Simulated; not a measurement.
# ZrN/AlN/HfN: predicting the conductance of a thicker barrier

How it was computed: unnamed code, plane waves with PAW datasets, PBE. Interfaces are relaxed in a short slab (with D3(BJ) where the barrier is layered), set between ideal electrode layers that go on as semi-infinite leads, and the zero-bias conductance G at 300 K comes from T(E) on a typed mesh. The error is the largest of the program's estimates from energy step, mesh, the leads' potential steps and neutrality; its separate bound for narrow resonances between the energies solved isn't counted and can be far larger. The lower electrode is ZrN (rock salt 111), the upper HfN (rock salt 111) and the barrier AlN (wurtzite 0001), on a net of side 3.253 Å; d is the distance between the electrodes' last planes.

The runs shown:

```tsv
planes in the barrier	d (Å)	G (S/m²)	error (%)	lead step (meV)
4	7.01	1.67e13	35	55
8	11.91	1.60e11	24	36
12	16.80	1.12e10	48	55
```

Q: A further run has 16 planes, d = 21.70 Å. Fit G ∝ exp(−βd) to the rows shown and predict its conductance.

A: Take y = ln G: 30.44, 25.80 and 23.14. The means are d = 11.91 Å and y = 26.46; Σ(Δd Δy) = −35.78 and Σ(Δd)² = 47.92, so the slope is −0.747 Å⁻¹ (β = 0.747 Å⁻¹). At d = 21.70 Å, y = 26.46 − 0.747 × 9.79 = 19.15, or G = 2.07e8 S/m².

What the calculation gave: The run gave 2.39e8 S/m², with an error estimate of 42 % and a lead step of 55 meV. The prediction is 0.866 times that, too low by 13 %. That lies within the runs' own error estimates, carried through the fit.

**Limits.** The interfaces are ideal, one cell wide, strained to a common net and relaxed from one registry with their symmetry kept. PBE's gaps are too small, so true decay constants are likely larger where the Fermi level lies deep in a gap. No spin-orbit coupling, phonons, disorder or image charges enter. The rows shown are chosen by tests on error estimates (under 100 to 120 %), lead steps (under 150 meV, though the program warns over 25), intact interfaces and, for fits, a steady trend in the rows shown; the data set holds 414 series of this kind, and not all pass.

Measured cost of this study's runs, whether or not they are used above (PBE, cutoff 420 eV), all on 4 threads of Arm Neoverse V2, shared host:

| run | formula | atoms | k-mesh | wall time |
| --- | --- | --- | --- | --- |
| cell relaxation | ZrN | 6 | 12×12×4 | 6 s |
| cell relaxation | HfN | 6 | 12×12×4 | 15 s |
| relaxation of atoms | HfZrAl2N4 | 16 | 8×8×1 | 2 min |
| SCF and transmission | Hf8Zr7Al2N17 | 34 | 12×12×1 | 3.9 min |
| SCF and transmission | Hf8Zr7Al4N19 | 38 | 12×12×1 | 4.3 min |
| SCF and transmission | Hf8Zr7Al6N21 | 42 | 12×12×1 | 5.2 min |
| SCF and transmission | Hf8Zr7Al8N23 | 46 | 12×12×1 | 6.6 min |

[Logs are printed without paths, hosts, clocks, repeated set-up lines and the standing remarks that a program may print on its own settings, such as how far it seeks lower states.]
